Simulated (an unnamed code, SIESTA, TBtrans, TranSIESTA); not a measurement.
# Green-function transport: 2 layers of NaCl(001) between Na(100) leads (relaxed at zero bias, lead layers held), part 2 of 4

A study of how the conductance of 2 layers of NaCl(001) between Na(100) leads (relaxed at zero bias, lead layers held) changes with the level of theory. The current runs along the third cell vector; the first and last atoms are layers of the leads.

SIESTA 5.4.2, the unnamed code, TranSIESTA 5.4.2 and TBtrans 5.4.2; PBE, numerical atomic orbitals (DZP), PseudoDojo norm-conserving files converted to PSML; other levels are named step by step (the session's first sound run).

So far, transmission at the Fermi level: step 3 (the same cell by plane waves) 0.0298.

## (4) One principal layer of the lead

This step: PBE, numerical atomic orbitals (DZP), PseudoDojo norm-conserving files converted to PSML; periodic bulk run (SIESTA 5.4.2).

System of this step: principal layer of the lead. The cell holds 4 atoms: 4 Na. Its edges and angles: a = 4.200 Å, b = 4.200 Å, c = 8.400 Å, α = 90.0°, β = 90.0°, γ = 90.0°. The structure's axis is c.

The half-infinite leads enter through self-energies, which come from the Hamiltonian of one bulk principal layer. This run also gives the lead's Fermi level, to which the junction is matched.

Input file ELEC.fdf:

```
SystemLabel ELEC
NumberOfAtoms 4
NumberOfSpecies 2
%block ChemicalSpeciesLabel
  1 11 Na
  2 17 Cl
%endblock ChemicalSpeciesLabel
LatticeConstant 1.0 Ang
%block LatticeVectors
  4.200000 0.000000 0.000000
  0.000000 4.200000 0.000000
  0.000000 0.000000 8.400000
%endblock LatticeVectors
AtomicCoordinatesFormat Ang
%block AtomicCoordinatesAndAtomicSpecies
  0.000000 0.000000 1.050000 1
  2.100000 2.100000 3.150000 1
  0.000000 0.000000 5.250000 1
  2.100000 2.100000 7.350000 1
%endblock AtomicCoordinatesAndAtomicSpecies
XC.Functional GGA
XC.Authors PBE
PAO.BasisSize DZP
PAO.EnergyShift 0.01 Ry
PAO.SplitNorm 0.15
Mesh.Cutoff 300 Ry
ElectronicTemperature 300 K
Spin non-polarized
MaxSCFIterations 200
SCF.MustConverge true
SCF.DM.Tolerance 0.0001
SCF.H.Tolerance 0.001 eV
SCF.Mixer.Method Pulay
SCF.Mixer.Weight 0.05
SCF.Mixer.History 10
WriteMullikenPop 1
%block kgrid.MonkhorstPack
  6 0 0 0.0
  0 6 0 0.0
  0 0 12 0.0
%endblock kgrid.MonkhorstPack
Diag.ParallelOverK true
TS.HS.Save true
TS.DE.Save true
```

Run with:

```console
OMP_NUM_THREADS=1 mpirun -n 4 siesta ELEC.fdf > dzp.lead.out
```

Output:

```text
[set-up: chosen lines alone; mixer, timer, moment and ruler lines and repeats of a warning are left out throughout]
                           *  WELCOME TO SIESTA  *
reinit: Reading from file ELEC.fdf
reinit: System Label: ELEC
Semicore shell(s) with  8 electrons included in the valence for Na
%block PAO.Basis                 # Define Basis set
# WARNING: This information might be incomplete!
Na                    4                    # Species label, number of l-shells
 n=2   0   1                         # n, l, Nzeta
   2.609
   1.000
 n=3   0   2                         # n, l, Nzeta
   8.808      6.635
   1.000      1.000
 n=2   1   1                         # n, l, Nzeta
   3.003
   1.000
 n=3   1   1                         # n, l, Nzeta
   8.808
   1.000
Cl                    2                    # Species label, number of l-shells
 n=3   0   2                         # n, l, Nzeta
   4.114      2.819
   1.000      1.000
 n=3   1   2 P   1                   # n, l, Nzeta, Polarization, NzetaPol
   5.047      3.483
   1.000      1.000
%endblock PAO.Basis
siesta: System type = bulk
initatomlists: Number of atoms, orbitals, and projectors:      4    36    32
redata: Spin configuration                          = none
redata: Mesh Cutoff                                 =   300.0000 Ry
redata: Max. number of SCF Iter                     =      200
Total number of electrons:    36.000000
siesta: k-grid: Number of k-points = 240
Attempting to read DM from file... Failed...
InitMesh: MESH = 48 x 48 x 90 = 207360
InitMesh: Mesh cutoff (required, used) =   300.000   317.270 Ry
[...]
iscf     Eharris(eV)        E_KS(eV)     FreeEng(eV)     dDmax    Ef(eV) dHmax(eV)
   scf:    1    -4973.527368    -4972.936171    -4972.940060  0.516021 -3.131118  2.256801
   scf:    2    -4972.955345    -4972.945782    -4972.949670  0.003438 -3.136798  2.122472
   scf:    3    -4973.076356    -4973.016328    -4973.020191  0.051771 -3.224904  0.020472
   scf:    4    -4973.013984    -4973.015243    -4973.019104  0.006917 -3.240464  0.271892
   scf:    5    -4973.017264    -4973.016332    -4973.020196  0.006390 -3.230951  0.001080
mix: Pulay -- inversion failed, > SVD [rank/size] 2 / 4
   scf:    6    -4973.016332    -4973.016332    -4973.020196  0.000025 -3.230915  0.000013
SCF Convergence by DM+H criterion
max |DM_out - DM_in|         :     0.0000253304
max |H_out - H_in|      (eV) :     0.0000133123
SCF cycle converged after 6 iterations
[...]
siesta: E_KS(eV) =            -4973.0163
[...]
Max    0.059264    constrained
[...]
siesta: Final energy (eV):
siesta:  Band Struct. =   -1141.800283
siesta:       Kinetic =    3028.191875
siesta:       Hartree =    2211.904752
siesta:         Edftu =       0.000000
siesta:       Eso     =       0.000000
siesta:    Ext. field =       0.000000
siesta:         Exch. =    -706.316327
siesta:         Corr. =     -40.372145
siesta:     Bulk bias =       0.000000
siesta:   Exch.-corr. =    -746.688472
siesta:  Ion-electron =   -7624.944816
siesta:       Ion-ion =   -1841.479672
siesta:       Ekinion =       0.000000
siesta: D3 dispersion =       0.000000
siesta:         Total =   -4973.016332
siesta:         Fermi =      -3.230915
siesta: Atomic forces (eV/Ang):
siesta:      1    0.000000   -0.000000   -0.059264
siesta:      2    0.000000    0.000000    0.059264
siesta:      3   -0.000000    0.000000   -0.059264
siesta:      4    0.000000   -0.000000    0.059264
siesta: ----------------------------------------
siesta:    Tot    0.000000   -0.000000   -0.000000
[...]
WARNING: BASIS_ENTHALPY and BASIS_HARRIS_ENTHALPY files are deprecated. They will be removed in future releases.
[...]
Mulliken Atomic Populations:
Atom #   charge [q] valence [e]  Species
     1    -0.000000    9.000000  Na
     2    -0.000000    9.000000  Na
     3     0.000000    9.000000  Na
     4     0.000000    9.000000  Na
--------------------
 Total     0.000000
[...]
Job completed
Job completed
```

This step gave:

```yaml
free_energy: -4973.0202 eV
fermi_energy: -3.231 eV
orbitals: 36
largest_coupling_past_the_next_principal_layer: 0 eV
```

SIESTA lists orbital radii in bohr. The longest on the lead's atoms, 8.81 bohr, is 4.66 Å, so two such orbitals overlap up to 9.32 Å; the nearest atoms of layers two apart are 10.91 Å apart. The projectors of the pseudopotentials let the Hamiltonian reach a little farther than the overlap.

A principal layer may touch only the next one. The stored Hamiltonian has no element past the next layer.

## (5) Self-consistent junction, 0 V, case PBE, DZP

This step: PBE, numerical atomic orbitals (DZP), PseudoDojo norm-conserving files converted to PSML; open system by non-equilibrium Green functions (TranSIESTA 5.4.2).

System of this step: 2 layers of NaCl(001) between Na(100) leads as built, then relaxed. The cell holds 16 atoms: 14 Na and 2 Cl. Cell: a = 4.200 Å, b = 4.200 Å, c = 31.450 Å, α = 90.0°, β = 90.0°, γ = 90.0°. Regions: left electrode layer, 4 atoms (4 Na); scattering region, 8 atoms (6 Na and 2 Cl); right electrode layer, 4 atoms (4 Na). The structure's axis is c.

The scattering region is made self-consistent with the leads attached; the density comes from a contour in the complex plane, and the charge is free to flow in or out.

Input file DEV.fdf:

```
SystemLabel DEV
NumberOfAtoms 16
NumberOfSpecies 2
%block ChemicalSpeciesLabel
  1 11 Na
  2 17 Cl
%endblock ChemicalSpeciesLabel
LatticeConstant 1.0 Ang
%block LatticeVectors
  4.200000 0.000000 0.000000
  0.000000 4.200000 0.000000
  0.000000 0.000000 31.450000
%endblock LatticeVectors
AtomicCoordinatesFormat Ang
%block AtomicCoordinatesAndAtomicSpecies
  0.000000 0.000000 1.050000 1
  2.100000 2.100000 3.150000 1
  0.000000 0.000000 5.250000 1
  2.100000 2.100000 7.350000 1
  -0.000001 -0.000001 9.472694 1
  2.099999 2.099999 11.587897 1
  2.100000 2.100000 14.360034 2
  0.000000 0.000001 14.321401 1
  -0.000000 -0.000000 17.090239 2
  2.099998 2.099999 17.128583 1
  0.000000 -0.000002 19.862238 1
  2.099996 2.099997 21.977335 1
  0.000000 0.000000 24.100000 1
  2.100000 2.100000 26.200000 1
  0.000000 0.000000 28.300000 1
  2.100000 2.100000 30.400000 1
%endblock AtomicCoordinatesAndAtomicSpecies
XC.Functional GGA
XC.Authors PBE
PAO.BasisSize DZP
PAO.EnergyShift 0.01 Ry
PAO.SplitNorm 0.15
Mesh.Cutoff 300 Ry
ElectronicTemperature 300 K
Spin non-polarized
MaxSCFIterations 200
SCF.MustConverge true
SCF.DM.Tolerance 0.002
SCF.H.Tolerance 0.03 eV
TS.SCF.DM.Tolerance 0.0001
TS.SCF.H.Tolerance 2.205e-04 Ry
SCF.Mixer.Method Pulay
SCF.Mixer.Weight 0.05
SCF.Mixer.History 10
WriteMullikenPop 1
%block kgrid.MonkhorstPack
  6 0 0 0.0
  0 6 0 0.0
  0 0 2 0.0
%endblock kgrid.MonkhorstPack
%block TS.Elecs
  Left
  Right
%endblock TS.Elecs
%block TS.Elec.Left
  HS ELEC.TSHS
  DM-init bulk
  chemical-potential Left
  semi-inf-direction -A3
  electrode-position 1
  bulk true
  Eta 0.0001 eV
  Out-of-core true
  tbt.Out-of-core false
%endblock TS.Elec.Left
%block TS.Elec.Right
  HS ELEC.TSHS
  DM-init bulk
  chemical-potential Right
  semi-inf-direction +A3
  electrode-position end -1
  bulk true
  Eta 0.0001 eV
  Out-of-core true
  tbt.Out-of-core false
%endblock TS.Elec.Right
%block TS.ChemPots
  Left
  Right
%endblock TS.ChemPots
%block TS.ChemPot.Left
  mu V/2
  contour.eq
    begin
      C-Left
      T-Left
    end
%endblock TS.ChemPot.Left
%block TS.Contour.C-Left
  part circle
  from -80.0 eV + V/2 to -10 kT + V/2
  points 40
  method g-legendre
%endblock TS.Contour.C-Left
%block TS.Contour.T-Left
  part tail
  from prev to inf
  points 10
  method g-fermi
%endblock TS.Contour.T-Left
%block TS.ChemPot.Right
  mu -V/2
  contour.eq
    begin
      C-Right
      T-Right
    end
%endblock TS.ChemPot.Right
%block TS.Contour.C-Right
  part circle
  from -80.0 eV - V/2 to -10 kT - V/2
  points 40
  method g-legendre
%endblock TS.Contour.C-Right
%block TS.Contour.T-Right
  part tail
  from prev to inf
  points 10
  method g-fermi
%endblock TS.Contour.T-Right
TS.Elecs.Neglect.Principal true
TS.Contours.Eq.Pole 2.5 eV
%block TS.Contours.nEq
  neq
%endblock TS.Contours.nEq
%block TS.Contour.nEq.neq
  part line
  from -|V|/2 - 5 kT to |V|/2 + 5 kT
  delta 0.02 eV
  method mid-rule
%endblock TS.Contour.nEq.neq
Diag.ParallelOverK true
SaveElectrostaticPotential true
DM.UseSaveDM true
SolutionMethod transiesta
TS.Voltage 0 eV
TS.SCF.dQ.Converge false
TS.Contours.nEq.Eta 0.005 eV
```

Run with:

```console
OMP_NUM_THREADS=1 mpirun -n 4 siesta DEV.fdf > dzp.scf0.out
```

Output:

```text
[set-up: chosen lines alone; mixer, timer, moment and ruler lines and repeats of a warning are left out throughout]
                           *  WELCOME TO SIESTA  *
reinit: Reading from file DEV.fdf
reinit: System Label: DEV
Semicore shell(s) with  8 electrons included in the valence for Na
# WARNING: This information might be incomplete!
siesta: System type = bulk
initatomlists: Number of atoms, orbitals, and projectors:     16   152   148
redata: Spin configuration                          = none
redata: Mesh Cutoff                                 =   300.0000 Ry
redata: Max. number of SCF Iter                     =      200
Total number of electrons:   140.000000
siesta: k-grid: Number of k-points = 46
Electrode: Left has very few k-points in the semi-infinite direction, at least 20 is recommended.
ts: Voltage                                         =    0.0000 Volts
ts: Electronic temperature                          =  300.000000 K
ts: Solution method                                 =    BTD
ts:           >> Electrodes <<
ts: >> Left
ts:   Semi-infinite direction for electrode         = negative wrt. E3
ts:   Chemical shift                                =    0.000000 eV
ts:   Electronic temperature                        =  300.000000 K
ts:   Bulk H, S in electrode region                 =    T
ts: >> Right
ts:   Semi-infinite direction for electrode         = positive wrt. E3
ts:   Chemical shift                                =    0.000000 eV
ts:   Electronic temperature                        =  300.000000 K
ts:   Bulk H, S in electrode region                 =    T
ts:            >> Residual contour <<
ts:    Number of poles                              =   16
ts:          >> Equilibrium contour <<
 Left principal cell is perfect!
 Right principal cell is perfect!
Attempting to read DM, EDM from TSDE file... Failed...
Attempting to read DM from file... Failed...
transiesta: Initialization run using siesta
InitMesh: MESH = 48 x 48 x 360 = 829440
InitMesh: Mesh cutoff (required, used) =   300.000   360.982 Ry
[...]
iscf     Eharris(eV)        E_KS(eV)     FreeEng(eV)     dDmax    Ef(eV) dHmax(eV)
   scf:    1   -18309.528381   -18302.770905   -18302.783791  0.522366 -3.102793 13.871822
   scf:    2   -18298.670979   -18302.653027   -18302.669753  0.066838 -3.327623 11.781498
   scf:    3   -18303.736853   -18303.807792   -18303.821087  0.035078 -3.171039  3.887201
   scf:    4   -18303.939232   -18303.878347   -18303.891346  0.008643 -3.165130  3.038641
   scf:    5   -18303.906866   -18303.986226   -18304.000633  0.056270 -3.203212  3.862893
[... further lines left out ...]
ts-scf:  198   -21136.236545   -21136.219928   -21136.219928  0.001750 -3.257855 15.586244
ts-q:    68.279    35.781     0.211    35.781     0.373  0.645E+00
ts-scf:  199   -21136.257914   -21136.236193   -21136.236193  0.001728 -3.257855 15.531907
ts-q:    68.278    35.781     0.211    35.781     0.373  0.643E+00
ts-scf:  200   -21136.271679   -21136.251082   -21136.251082  0.001737 -3.257855 15.478201
SCF_NOT_CONV: SCF did not converge in maximum number of steps (required).
[...]
Stopping Program from Node:    3
```

No converged result was reached; the numbers in the log don't describe the system.

The cycle did not settle within its cap; gentler mixing or a higher electronic temperature are the usual first tries.

## (6) Self-consistent junction, 0 V, case basis SZP

This step: PBE, numerical atomic orbitals (SZP), PseudoDojo norm-conserving files converted to PSML; open system by non-equilibrium Green functions (TranSIESTA 5.4.2).

Changed here: basis SZP. A smaller basis is cheaper as a rule and a larger one more complete; the conductance shows what that is worth. The electrode was run again at this level first.

DEV.fdf, as its differences from that of step 5:

```diff
@@ -34,3 +34,3 @@
 XC.Authors PBE
-PAO.BasisSize DZP
+PAO.BasisSize SZP
 PAO.EnergyShift 0.01 Ry
```

Run with:

```console
OMP_NUM_THREADS=1 mpirun -n 4 siesta DEV.fdf > szp.scf0.out
```

Output:

```text
[...]
initatomlists: Number of atoms, orbitals, and projectors:     16   130   148
siesta: k-grid: Number of k-points = 46
ts: Voltage                                         =    0.0000 Volts
Attempting to read DM, EDM from TSDE file... Failed...
Attempting to read DM from file... Failed...
InitMesh: MESH = 48 x 48 x 360 = 829440
[...]
iscf     Eharris(eV)        E_KS(eV)     FreeEng(eV)     dDmax    Ef(eV) dHmax(eV)
[...]
ts-scf:   14   -21139.256922   -21139.281790   -21139.281790  0.000216 -3.246826  0.005605
[...]
ts-scf:   16   -21139.269657   -21139.285004   -21139.285004  0.000149 -3.246826  0.001039
ts-q:    67.799    35.823     0.190    35.823     0.190  0.127E-02
ts-scf:   17   -21139.286239   -21139.285613   -21139.285613  0.000006 -3.246826  0.000019
[...]
SCF Convergence by DM+H criterion
max |DM_out - DM_in|         :     0.0000061114
max |H_out - H_in|      (eV) :     0.0000186305
     Q(TS) - Q(dev)          :     0.0012672929
SCF cycle converged after 17 iterations
Total charge                  [Q]  :    140.00127
Excess charge                [dQ]  :  1.26729E-03
siesta:         Total =  -18303.984241
siesta:         Fermi =      -3.246826
Job completed
```

The open region is not held to a fixed charge; it ends 0.0013 electron over neutrality, which is small.

(Continued in part 3 of 4.)

[Logs are printed without paths, hosts, clocks, repeated set-up lines and the standing remarks that a program may print on its own settings, such as how far it seeks lower states.]

[Hosts, paths, dates, database ids (printed as entryN), source tags and the programs' standing remarks are cut or masked in the printed files.]

[The hand estimate by Mott's formula is printed only where it lies within 25 % of the full integral.]
